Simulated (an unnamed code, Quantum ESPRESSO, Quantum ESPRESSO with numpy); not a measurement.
# Quantum ESPRESSO and the unnamed code on the carriers of ZnH2 (invented, CdI2 type), part 2 of 4

Aim: do two plane-wave programs agree on the gap, masses and deformation potentials of ZnH2 (invented, CdI2 type)?

Quantum ESPRESSO 7.5 and the unnamed code; DFT PBEsol, scalar-relativistic, plane waves, GBRV ultrasoft pseudopotentials (the session's first sound run).

So far. Step 2 (Ground state, Quantum ESPRESSO): At this level the gap is 1.72 eV on the k-mesh of the self-consistent run, which can miss the band edges.

## Step 3: Bands over the whole zone, Quantum ESPRESSO

Transport needs the bands over the whole zone. They are solved at fixed density on 18×18×10 points, with empty bands.

Input file nscf.in:

```
 &control
  verbosity = 'high'
    calculation='nscf',
    prefix='x',
    outdir='./tmp',
    pseudo_dir='./pseudo',
 /
 &system
  nbnd = 20
    ibrav=0,
    nat=3,
    ntyp=2,
    ecutwfc=45.0,
    ecutrho=270.0,
    occupations='fixed',
 /
 &electrons
  diago_full_acc = .true.
  diago_thr_init = 1.0d-9
    conv_thr=1.0d-12,
    mixing_beta=0.7,
    electron_maxstep=100,
 /
ATOMIC_SPECIES
 Zn     65.3800  Zn.upf
 H       1.0080  H.upf
CELL_PARAMETERS angstrom
     2.738822205    0.000000000    0.000000000
    -1.369411103    2.371889606    0.000000000
     0.000000000    0.000000000    4.262202540
ATOMIC_POSITIONS crystal
 Zn     0.000000000   0.000000000   0.000000000
 H      0.333333333   0.666666667   0.231082418
 H      0.666666667   0.333333333   0.768917582
K_POINTS automatic
 18 18 10 0 0 0
```

Run with:

```bash
$ OMP_NUM_THREADS=1 mpirun -n 4 pw.x -nk 4 -in nscf.in > nscf.out
```

Log:

```text
[banner, memory and clock lines left out]
Program PWSCF v.7.5

     Atomic positions and unit cell read from directory:
     ./tmp/x.save/

     Message from routine setup:
     using ibrav=0 with symmetry is DISCOURAGED, use correct ibrav instead

     G-vector sticks info

     bravais-lattice index     =            0
     lattice parameter (alat)  =       5.1756  a.u.
     unit-cell volume          =     186.8482 (a.u.)^3
     number of atoms/cell      =            3
     number of atomic types    =            2
     number of electrons       =        22.00
     number of Kohn-Sham states=           20
     kinetic-energy cutoff     =      45.0000  Ry
     charge density cutoff     =     270.0000  Ry
     Exchange-correlation= SLA  PW   PSX  PSC
                           (   1   4  10   8   0   0   0)

     celldm(1)=   5.175624  celldm(2)=   0.000000  celldm(3)=   0.000000
     celldm(4)=   0.000000  celldm(5)=   0.000000  celldm(6)=   0.000000

     crystal axes: (cart. coord. in units of alat)
               a(1) = (   1.000000   0.000000   0.000000 )
               a(2) = (  -0.500000   0.866025   0.000000 )
               a(3) = (   0.000000   0.000000   1.556217 )

     reciprocal axes: (cart. coord. in units 2 pi/alat)
               b(1) = (  1.000000  0.577350 -0.000000 )
               b(2) = (  0.000000  1.154701  0.000000 )
               b(3) = (  0.000000 -0.000000  0.642584 )

     PseudoPot. # 1 for Zn read from file:
     ./pseudo/Zn.upf
     Pseudo is Ultrasoft, Zval = 20.0
     Using radial grid of  943 points,  6 beta functions with:
                l(1) =   0
                l(2) =   0
                l(3) =   1
                l(4) =   1
                l(5) =   2
                l(6) =   2
     Q(r) pseudized with  8 coefficients,  rinner =    1.100   1.100   1.100
                                                       1.100   1.100

     PseudoPot. # 2 for H  read from file:
     ./pseudo/H.upf
     Pseudo is Ultrasoft, Zval =  1.0
     Using radial grid of  615 points,  2 beta functions with:
                l(1) =   0
                l(2) =   0
     Q(r) pseudized with  8 coefficients,  rinner =    0.700

     atomic species   valence    mass     pseudopotential
     Zn               20.00    65.38000     Zn( 1.00)
     H                 1.00     1.00800     H ( 1.00)

     12 Sym. Ops., with inversion, found

   Cartesian axes

     site n.     atom                  positions (alat units)
         1        Zn     tau(   1) = (   0.0000000   0.0000000   0.0000000  )
         2        H      tau(   2) = (  -0.0000000   0.5773503   0.3596145  )
         3        H      tau(   3) = (   0.5000000   0.2886751   1.1966029  )

   Crystallographic axes

     site n.     atom                  positions (cryst. coord.)
         1        Zn     tau(   1) = (  0.0000000  0.0000000  0.0000000  )
         2        H      tau(   2) = (  0.3333333  0.6666667  0.2310824  )
         3        H      tau(   3) = (  0.6666667  0.3333333  0.7689176  )

     number of k points=   330
                       cart. coord. in units 2pi/alat
        k(    1) = (   0.0000000   0.0000000   0.0000000), wk =   0.0006173
        k(    2) = (   0.0000000   0.0000000   0.0642584), wk =   0.0012346
        k(    3) = (   0.0000000   0.0000000   0.1285168), wk =   0.0012346
        k(    4) = (   0.0000000   0.0000000   0.1927751), wk =   0.0012346
        k(    5) = (   0.0000000   0.0000000   0.2570335), wk =   0.0012346
        k(    6) = (   0.0000000   0.0000000  -0.3212919), wk =   0.0006173
        [...]

                       cryst. coord.
        k(    1) = (   0.0000000   0.0000000   0.0000000), wk =   0.0006173
        k(    2) = (   0.0000000   0.0000000   0.1000000), wk =   0.0012346
        k(    3) = (   0.0000000   0.0000000   0.2000000), wk =   0.0012346
        k(    4) = (   0.0000000   0.0000000   0.3000000), wk =   0.0012346
        k(    5) = (   0.0000000   0.0000000   0.4000000), wk =   0.0012346
        k(    6) = (   0.0000000   0.0000000  -0.5000000), wk =   0.0006173
        [...]

     Dense  grid:    14053 G-vectors     FFT dimensions: (  27,  27,  45)

     Smooth grid:     7571 G-vectors     FFT dimensions: (  24,  24,  36)

     The potential is recalculated from file :
     ./tmp/x.save/charge-density

     Starting wfcs are   15 randomized atomic wfcs +    5 random wfcs

     Band Structure Calculation
     Davidson diagonalization with overlap

     Computing kpt #:     1  of    83 on this pool

     Computing kpt #:     2  of    83 on this pool

     Computing kpt #:     3  of    83 on this pool

     Computing kpt #:     4  of    83 on this pool

     Computing kpt #:     5  of    83 on this pool

     Computing kpt #:     6  of    83 on this pool

     Computing kpt #:     7  of    83 on this pool

     Computing kpt #:     8  of    83 on this pool

     Computing kpt #:     9  of    83 on this pool

     Computing kpt #:    10  of    83 on this pool

     Computing kpt #:    11  of    83 on this pool

     Computing kpt #:    12  of    83 on this pool

     Computing kpt #:    13  of    83 on this pool

     Computing kpt #:    14  of    83 on this pool

     Computing kpt #:    15  of    83 on this pool

     Computing kpt #:    16  of    83 on this pool

[...]
Computing kpt #:    76  of    83 on this pool

     Computing kpt #:    77  of    83 on this pool

     Computing kpt #:    78  of    83 on this pool

     Computing kpt #:    79  of    83 on this pool

     Computing kpt #:    80  of    83 on this pool

     Computing kpt #:    81  of    83 on this pool

     Computing kpt #:    82  of    83 on this pool

     Computing kpt #:    83  of    83 on this pool

     ethr =  1.00E-09,  avg # of iterations = 18.6

     End of band structure calculation

          k = 0.0000 0.0000 0.0000 (   965 PWs)   bands (ev):

  -119.3555 -73.6848 -73.6707 -73.6707  -4.3390  -0.8655  -0.8425  -0.8425
    -0.3763  -0.3763   2.5305   9.8202  19.5466  20.8948  23.3785  23.3785
    25.4044  25.4044  29.9430  30.5436

          k = 0.0000 0.0000 0.0643 (   965 PWs)   bands (ev):

  -119.3555 -73.6848 -73.6707 -73.6707  -4.3010  -0.8539  -0.8424  -0.8424
    -0.3767  -0.3767   2.3101  10.1983  19.5409  20.7973  23.4187  23.4187
    25.4532  25.4532  28.4207  30.7424

          k = 0.0000 0.0000 0.1285 (   959 PWs)   bands (ev):

  -119.3555 -73.6847 -73.6707 -73.6707  -4.1966  -0.8422  -0.8422  -0.8166
    -0.3774  -0.3774   1.7769  11.2051  19.4047  20.5928  23.5281  23.5281
    25.5927  25.5927  26.5432  29.9444

          k = 0.0000 0.0000 0.1928 (   965 PWs)   bands (ev):

  -119.3555 -73.6847 -73.6707 -73.6707  -4.0560  -0.8420  -0.8420  -0.7469
    -0.3783  -0.3783   1.1604  12.6119  18.7766  20.5602  23.6736  23.6736
    24.9119  25.7965  25.7965  29.3013

     [... levels at further points cut ...]
          k =-0.2778 0.5453-0.2570 (   948 PWs)   bands (ev):

  -119.3535 -73.6869 -73.6831 -73.6822  -1.5489  -1.2449  -0.8637  -0.6779
    -0.4104   3.5934   4.9834   8.4241  10.5441  11.6323  12.8064  22.0536
    23.3596  25.7558  27.0701  28.5726

     highest occupied, lowest unoccupied level (ev):     5.8026    7.5273

     XML data file, pseudopotentials, collected wavefunctions
```

Numbers from this step:

```yaml
gap_on_the_band_mesh: 1.725 eV
```

## Step 4: Effective masses, Quantum ESPRESSO

Central differences along 13 directions give the curvature at each extremum. Two step lengths are used, which the caption names.

bands.in, as its differences from nscf.in of step 3:

```diff
@@ -2,3 +2,3 @@
   verbosity = 'high'
-    calculation='nscf',
+    calculation='bands',
     prefix='x',
@@ -34,3 +34,12 @@
  H      0.666666667   0.333333333   0.768917582
-K_POINTS automatic
- 18 18 10 0 0 0
+K_POINTS crystal
+ 159
+   0.333333333  0.333333333  0.000000000 1
+   0.350769217  0.324615391  0.000000000 1
+   0.333333333  0.348433252  0.000000000 1
+   0.333333333  0.333333333  0.027134024 1
+   0.345662365  0.337846072  0.000000000 1
+   0.345662365  0.316491563  0.000000000 1
+   0.345662365  0.327168818  0.019186652 1
+   0.345662365  0.327168818 -0.019186652 1
+      [... 151 more points cut here ...]
```

Run with:

```bash
$ OMP_NUM_THREADS=1 mpirun -n 4 pw.x -nk 4 -in bands.in > bands.out
```

Log:

```text
[banner, memory and clock lines left out]
Program PWSCF v.7.5

     Atomic positions and unit cell read from directory:
     ./tmp/x.save/

     Message from routine setup:
     using ibrav=0 with symmetry is DISCOURAGED, use correct ibrav instead

     G-vector sticks info

     bravais-lattice index     =            0
     lattice parameter (alat)  =       5.1756  a.u.
     unit-cell volume          =     186.8482 (a.u.)^3
     number of atoms/cell      =            3
     number of atomic types    =            2
     number of electrons       =        22.00
     number of Kohn-Sham states=           20
     kinetic-energy cutoff     =      45.0000  Ry
     charge density cutoff     =     270.0000  Ry
     Exchange-correlation= SLA  PW   PSX  PSC
                           (   1   4  10   8   0   0   0)

     celldm(1)=   5.175624  celldm(2)=   0.000000  celldm(3)=   0.000000
     celldm(4)=   0.000000  celldm(5)=   0.000000  celldm(6)=   0.000000

     crystal axes: (cart. coord. in units of alat)
               a(1) = (   1.000000   0.000000   0.000000 )
               a(2) = (  -0.500000   0.866025   0.000000 )
               a(3) = (   0.000000   0.000000   1.556217 )

     reciprocal axes: (cart. coord. in units 2 pi/alat)
               b(1) = (  1.000000  0.577350 -0.000000 )
               b(2) = (  0.000000  1.154701  0.000000 )
               b(3) = (  0.000000 -0.000000  0.642584 )

     PseudoPot. # 1 for Zn read from file:
     ./pseudo/Zn.upf
     Pseudo is Ultrasoft, Zval = 20.0
     Using radial grid of  943 points,  6 beta functions with:
                l(1) =   0
                l(2) =   0
                l(3) =   1
                l(4) =   1
                l(5) =   2
                l(6) =   2
     Q(r) pseudized with  8 coefficients,  rinner =    1.100   1.100   1.100
                                                       1.100   1.100

     PseudoPot. # 2 for H  read from file:
     ./pseudo/H.upf
     Pseudo is Ultrasoft, Zval =  1.0
     Using radial grid of  615 points,  2 beta functions with:
                l(1) =   0
                l(2) =   0
     Q(r) pseudized with  8 coefficients,  rinner =    0.700

     atomic species   valence    mass     pseudopotential
     Zn               20.00    65.38000     Zn( 1.00)
     H                 1.00     1.00800     H ( 1.00)

     12 Sym. Ops., with inversion, found

   Cartesian axes

     site n.     atom                  positions (alat units)
         1        Zn     tau(   1) = (   0.0000000   0.0000000   0.0000000  )
         2        H      tau(   2) = (  -0.0000000   0.5773503   0.3596145  )
         3        H      tau(   3) = (   0.5000000   0.2886751   1.1966029  )

   Crystallographic axes

     site n.     atom                  positions (cryst. coord.)
         1        Zn     tau(   1) = (  0.0000000  0.0000000  0.0000000  )
         2        H      tau(   2) = (  0.3333333  0.6666667  0.2310824  )
         3        H      tau(   3) = (  0.6666667  0.3333333  0.7689176  )

     number of k points=   159
                       cart. coord. in units 2pi/alat
        k(    1) = (   0.3333333   0.5773503   0.0000000), wk =   0.0125786
        k(    2) = (   0.3507692   0.5773503   0.0000000), wk =   0.0125786
        k(    3) = (   0.3333333   0.5947862   0.0000000), wk =   0.0125786
        k(    4) = (   0.3333333   0.5773503   0.0174359), wk =   0.0125786
        k(    5) = (   0.3456624   0.5896793   0.0000000), wk =   0.0125786
        k(    6) = (   0.3456624   0.5650212   0.0000000), wk =   0.0125786
        [...]

                       cryst. coord.
        k(    1) = (   0.3333333   0.3333333   0.0000000), wk =   0.0125786
        k(    2) = (   0.3507692   0.3246154   0.0000000), wk =   0.0125786
        k(    3) = (   0.3333333   0.3484333   0.0000000), wk =   0.0125786
        k(    4) = (   0.3333333   0.3333333   0.0271340), wk =   0.0125786
        k(    5) = (   0.3456624   0.3378461   0.0000000), wk =   0.0125786
        k(    6) = (   0.3456624   0.3164916   0.0000000), wk =   0.0125786
        [...]

     Dense  grid:    14053 G-vectors     FFT dimensions: (  27,  27,  45)

     Smooth grid:     7571 G-vectors     FFT dimensions: (  24,  24,  36)

     The potential is recalculated from file :
     ./tmp/x.save/charge-density

     Starting wfcs are   15 randomized atomic wfcs +    5 random wfcs

     Band Structure Calculation
     Davidson diagonalization with overlap

     Computing kpt #:     1  of    40 on this pool

     Computing kpt #:     2  of    40 on this pool

     Computing kpt #:     3  of    40 on this pool

     Computing kpt #:     4  of    40 on this pool

     Computing kpt #:     5  of    40 on this pool

     Computing kpt #:     6  of    40 on this pool

     Computing kpt #:     7  of    40 on this pool

     Computing kpt #:     8  of    40 on this pool

     Computing kpt #:     9  of    40 on this pool

     Computing kpt #:    10  of    40 on this pool

     Computing kpt #:    11  of    40 on this pool

     Computing kpt #:    12  of    40 on this pool

     Computing kpt #:    13  of    40 on this pool

     Computing kpt #:    14  of    40 on this pool

     Computing kpt #:    15  of    40 on this pool

     Computing kpt #:    16  of    40 on this pool

[...]
Computing kpt #:    33  of    40 on this pool

     Computing kpt #:    34  of    40 on this pool

     Computing kpt #:    35  of    40 on this pool

     Computing kpt #:    36  of    40 on this pool

     Computing kpt #:    37  of    40 on this pool

     Computing kpt #:    38  of    40 on this pool

     Computing kpt #:    39  of    40 on this pool

     Computing kpt #:    40  of    40 on this pool

     ethr =  1.00E-09,  avg # of iterations = 16.5

     End of band structure calculation

          k = 0.3333 0.5774 0.0000 (   954 PWs)   bands (ev):

  -119.3535 -73.6852 -73.6852 -73.6822  -1.3971  -1.3971  -0.7588  -0.7588
    -0.4523   4.1535   4.1535   7.5273  13.3772  13.3772  14.3234  17.8408
    17.8408  19.8930  32.1709  32.1709

          k = 0.3508 0.5774 0.0000 (   954 PWs)   bands (ev):

  -119.3535 -73.6857 -73.6847 -73.6822  -1.4337  -1.3602  -0.7824  -0.7354
    -0.4520   3.9194   4.3684   7.5548  13.2150  13.4658  14.4110  17.6055
    18.0595  19.9364  31.7781  32.4258

          k = 0.3333 0.5948 0.0000 (   954 PWs)   bands (ev):

  -119.3535 -73.6857 -73.6846 -73.6822  -1.4355  -1.3583  -0.7832  -0.7345
    -0.4521   3.9284   4.3583   7.5556  13.2455  13.4294  14.4165  17.6245
    18.0365  19.9408  31.7257  32.4881

          k = 0.3333 0.5774 0.0174 (   954 PWs)   bands (ev):

  -119.3535 -73.6852 -73.6852 -73.6822  -1.3972  -1.3972  -0.7588  -0.7588
    -0.4520   4.1555   4.1555   7.5313  13.3522  13.3522  14.2943  17.8799
    17.8799  19.9354  32.1675  32.1675

     [... levels at further points cut ...]
          k = 0.2549 0.3865-0.0201 (   952 PWs)   bands (ev):

  -119.3538 -73.6869 -73.6827 -73.6785  -1.6190  -1.3241  -0.9165  -0.6049
    -0.4435   0.8430   5.8011   9.9214  11.4923  13.2429  16.3928  17.8547
    21.2110  22.8329  27.3264  30.5824

     XML data file, pseudopotentials, collected wavefunctions
```

This step gave:

- gap: 1.686 eV
- least direct gap at the extrema: 3.163 eV

Principal masses from central differences at 0.008 and 0.03 1/Å; none where several bands meet, where no mass tensor could be fitted or where the gap at the point is too small for a parabola; 0.04 and 0.08 1/Å away from Γ, extrapolated to zero step, since the plane-wave count jumps with k. Band extrema:

| band | point | k1 | k2 | k3 | valleys in the zone | degeneracy | E - E_VBM (eV) | direct gap there (eV) | m1 (m_e) | m2 (m_e) | m3 (m_e) | DOS mass of one valley (m_e) | conductivity mass (m_e) | non-parabolicity (1/eV) |
| --- | --- | --- | --- | --- | --- | --- | --- | --- | --- | --- | --- | --- | --- | --- |
| conduction | K | 0.3333 | 0.3333 | 0 | 2 | 1 | 1.686 | 3.374 | 0.214 | 0.214 | 1.54 | 0.414 | 0.301 | - |
| conduction | (0,0.44,-0.42) | 0 | 0.4405 | -0.418 | 6 | 1 | 2.258 | 3.163 | 0.132 | 0.758 | 1.11 | 0.481 | 0.306 | - |
| valence | Γ-K 0.70 | 0.2348 | 0.2348 | 0 | 6 | 1 | 0 | 3.985 | 0.32 | 0.569 | 1.14 | 0.593 | 0.521 | - |

Cartesian directions of the cell. Directional masses, by row:

| band | point | branch from the edge | offset from the edge (eV) | m along 100 (m_e) | m along 010 (m_e) | m along 001 (m_e) | m along 110 (m_e) | m along 101 (m_e) | m along 011 (m_e) | m along 111 (m_e) |
| --- | --- | --- | --- | --- | --- | --- | --- | --- | --- | --- |
| conduction | K | 1 | 0 | 0.214 | 0.214 | 1.54 | 0.214 | 0.376 | 0.376 | 0.301 |
| conduction | (0,0.44,-0.42) | 1 | 0 | 1.11 | 0.135 | 0.671 | 0.241 | 0.838 | 0.183 | 0.253 |
| valence | Γ-K 0.70 | 1 | 0 | 0.502 | 0.364 | 0.985 | 0.331 | 0.818 | 0.49 | 0.44 |

The refined gap is 1.686 eV, 39 meV under the value on the ground-state mesh, which misses an extremum.

## Step 5: Transport from the interpolated bands, Quantum ESPRESSO

Boltzmann transport with one relaxation time: doping only moves the chemical potential, and τ drops out of the Seebeck and Hall coefficients.

This step: DFT PBEsol, scalar-relativistic, plane waves, GBRV ultrasoft pseudopotentials (Quantum ESPRESSO with numpy post-processing).

This step gave:

* hole density-of-states mass at 300 K: 2.05 m_e, all valleys
* electron density-of-states mass at 300 K: 0.677 m_e, all valleys; rough where light
* gap used: 1.686 eV

Mean of the diagonal. Seebeck coefficient against n-type doping:

| n-type doping (cm^-3) | 300 K (μV/K) | 600 K (μV/K) | 900 K (μV/K) |
| --- | --- | --- | --- |
| 1.0e17 | -638 | -728 | -781 |
| 1.0e18 | -440 | -530 | -585 |
| 3.0e18 | -347 | -436 | -491 |
| 1.0e19 | -247 | -334 | -388 |
| 3.0e19 | - | -243 | -296 |
| 1.0e20 | - | -152 | -200 |
| 3.0e20 | - | -86.6 | -127 |
| 1.0e21 | -25.8 | -54.8 | -88.5 |

Mean of the diagonal. The Seebeck coefficient by p-type doping:

| p-type doping (cm^-3) | 300 K (μV/K) | 600 K (μV/K) | 900 K (μV/K) |
| --- | --- | --- | --- |
| 1.0e17 | 787 | 883 | 941 |
| 1.0e18 | 588 | 684 | 747 |
| 3.0e18 | 494 | 590 | 652 |
| 1.0e19 | 391 | 486 | 549 |
| 3.0e19 | 298 | 393 | 454 |
| 1.0e20 | 202 | 292 | 352 |
| 3.0e20 | 125 | 205 | 263 |
| 1.0e21 | 66.3 | 126 | 175 |

Settings: bands on 18×18×10 points, 1863 star functions (5 a point), sums on 96×96×55; no shift of the gap.

(Part 2 of 4 ends here.)

[Launcher and loader lines and one remark on files are left out of these logs.]

[Logs are printed without paths, hosts, clocks, repeated set-up lines and the standing remarks that a program may print on its own settings, such as how far it seeks lower states.]

[Hosts, paths, dates, database ids (printed as entryN), source tags and the programs' standing remarks are cut or masked in the printed files.]
